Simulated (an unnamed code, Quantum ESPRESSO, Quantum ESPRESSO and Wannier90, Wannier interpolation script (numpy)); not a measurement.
# 1 ML Fe on Ir(001), 1 substrate layers: anomalous Hall and Nernst conductivities from Wannier functions

How large a transverse current does the Berry curvature of 1 ML Fe on Ir(001), 1 substrate layers drive, and how does it follow the filling?

Program: Quantum ESPRESSO and Wannier90. Level of theory: PBE, plane waves, spinors with spin–orbit coupling; Wannier interpolation. Results are calculated unless marked as measured.

## (1) Set-up

The cell holds 2 atoms: 1 Ir and 1 Fe. Cell: a = 2.709 Å, b = 2.709 Å, c = 15.779 Å, α = 90.0°, β = 90.0°, γ = 90.0°. pseudomorphic film on a typed substrate lattice, hard-sphere layer spacings, unrelaxed, 14 A of vacuum. Vacuum lies along c.

 

## (2) Self-consistent run

Anomalous and spin Hall currents need spin–orbit coupling here, so the states are spinors from the start. The run fixes the density and the energy scale for the windows of the Wannier step. With the coupling on, the direction of the moments lowers the symmetry and decides which components may be finite.

Starting order: parallel moments, majority spin along (0.00, 0.00, 1.00).

The input, scf.in:

```
&control
  calculation = 'scf', prefix = 'w', outdir = './tmp', pseudo_dir = './pseudo'
/
&system
  ibrav = 0, nat = 2, ntyp = 2
  ecutwfc = 77
  occupations = 'smearing', smearing = 'fd', degauss = 0.003675
  nbnd = 55
  noncolin = .true., lspinorb = .true.
  starting_magnetization(2) = 0.262, angle1(2) = 0.0000, angle2(2) = 0.0000
/
&electrons
  conv_thr = 1e-09, mixing_beta = 0.7, mixing_mode = 'TF', electron_maxstep = 100
/
CELL_PARAMETERS angstrom
 2.70906800 0.00000000 0.00000000
 0.00000000 2.70906800 0.00000000
 0.00000000 0.00000000 15.77940000
ATOMIC_SPECIES
 Ir 1.0 Ir.upf
 Fe 1.0 Fe.upf
ATOMIC_POSITIONS crystal
 Ir 0.00000000 0.00000000 0.44361600
 Fe 0.50000000 0.50000000 0.55638400
K_POINTS automatic
 8 8 1 0 0 0
```

Launch:

```sh
$ OMP_NUM_THREADS=1 mpirun -n 2 pw.x -nk 2 -in scf.in > scf.out
```

Log:

```text
[excerpt: banner, timings and solver notes left out]
Program PWSCF v.7.5 starts
     bravais-lattice index     =            0
     lattice parameter (alat)  =       5.1194  a.u.
     unit-cell volume          =     781.4963 (a.u.)^3
     number of atoms/cell      =            2
     number of atomic types    =            2
     number of electrons       =        33.00
     number of Kohn-Sham states=           55
     kinetic-energy cutoff     =      77.0000  Ry
     charge density cutoff     =     308.0000  Ry
     scf convergence threshold =      1.0E-09
     mixing beta               =       0.7000
     number of iterations used =            8  TF        mixing
     Exchange-correlation= PBE
                           (   1   4   3   4   0   0   0)
     Noncollinear calculation with spin-orbit
     celldm(1)=   5.119397  celldm(2)=   0.000000  celldm(3)=   0.000000
     celldm(4)=   0.000000  celldm(5)=   0.000000  celldm(6)=   0.000000
     crystal axes: (cart. coord. in units of alat)
               a(1) = (   1.000000   0.000000   0.000000 )
               a(2) = (   0.000000   1.000000   0.000000 )
               a(3) = (   0.000000   0.000000   5.824660 )
     reciprocal axes: (cart. coord. in units 2 pi/alat)
               b(1) = (  1.000000  0.000000  0.000000 )
[... cut ...]
     estimated scf accuracy    <       0.00043250 Ry
     total magnetization       =     0.00     0.00     3.19 Bohr mag/cell
     absolute magnetization    =     3.89 Bohr mag/cell
     iteration # 63     ecut=    77.00 Ry     beta= 0.70
     total energy              =    -481.19515969 Ry
     estimated scf accuracy    <       0.00050257 Ry
     total magnetization       =    -0.00    -0.00     3.19 Bohr mag/cell
     absolute magnetization    =     3.90 Bohr mag/cell
     iteration # 64     ecut=    77.00 Ry     beta= 0.70
     total energy              =    -481.19644269 Ry
     estimated scf accuracy    <       0.00022877 Ry
     total magnetization       =    -0.00     0.00     3.20 Bohr mag/cell
     absolute magnetization    =     3.92 Bohr mag/cell
     iteration # 65     ecut=    77.00 Ry     beta= 0.70
     total energy              =    -481.19662017 Ry
     estimated scf accuracy    <       0.00011397 Ry
     total magnetization       =     0.00     0.00     3.19 Bohr mag/cell
     absolute magnetization    =     3.92 Bohr mag/cell
     iteration # 66     ecut=    77.00 Ry     beta= 0.70
     total energy              =    -481.19569948 Ry
     estimated scf accuracy    <       0.00010935 Ry
     total magnetization       =    -0.00    -0.00     3.19 Bohr mag/cell
     absolute magnetization    =     3.92 Bohr mag/cell
     iteration # 67     ecut=    77.00 Ry     beta= 0.70
     iteration # 67     ecut=    77.00 Ry     beta= 0.70
```

It took 35 min on 2 MPI ranks of Arm Neoverse N1, shared host.

The run was cut off at its time limit.

## (3) Results

```json
{
 "Hall conductivities": "none obtained"
}
```

**Reading.** The self-consistent run was stopped at its time limit, so no Wannier model was built.

[Logs and program files are shortened in this print: banners, set-up blocks, solver, clock and traceback lines can be left out without a mark of their own.]

[Logs are printed without paths, hosts, clocks, repeated set-up lines and the standing remarks that a program may print on its own settings, such as how far it seeks lower states.]

[Hosts, paths, dates, database ids (printed as entryN), source tags and the programs' standing remarks are cut or masked in the printed files.]

[Where a cell is said to come from a database of computed structures, the database is the Materials Project.]

[Lattice constants of own cells that a recipe calls measured were typed without a cited source.]
